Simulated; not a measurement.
Records of electronic-structure calculations.

2H-VSSe monolayer in a perpendicular field. The cell holds 3 atoms: 1 Se, 1 V and 1 S. Its edges and angles: a = 3.219 Å, b = 3.219 Å, c = 21.086 Å, α = 90.0°, β = 90.0°, γ = 120.0°. Vacuum lies along c. The calculation used plane-wave DFT, PBE-D3(BJ), built-in PAW (and 1 further level or step), with cutoff 420 eV, 18×18×1 k-mesh, smearing width 0.02585 eV, collinear spin, 1 layers, stack 2H-VSSe monolayer, starting moments -0.05 0.75 -0 μB in one of its runs. The gap without field is none. The work function, upper face is 5.77 eV, the step between the vacuum levels is 0.433 eV and the equivalent conductor thickness, atoms held is 5.30 Å. It took 4 runs, 2.3 min in all on 2 threads of Intel Xeon Platinum 8375C at 2.90GHz (Ice Lake), shared host (the runs of this entry). The induced dipole equals that of a perfect conductor 5.30 Å thick, while the outer atoms lie 3.09 Å apart. The two faces differ: the vacuum level above lies 0.43 eV higher than the one below. The run is spin-polarised, with a total moment of 0.96 μB a cell (absolute 1.17). The program's warnings: xc potential rough in thin density. There is no gap over 0.03 eV, with or without the field. For an open d or f shell that can be the fault of a semilocal functional without a Hubbard term. Spin-orbit coupling is left out.

[Hosts, paths, dates, database ids (printed as entryN), source tags and the programs' standing remarks are cut or masked in the printed files.]

[Maps of the electrostatic potential energy from the program leave out the sawtooth potential of an applied field or a dipole correction, so their vacuum need not be flat; planar profiles and work functions include it.]
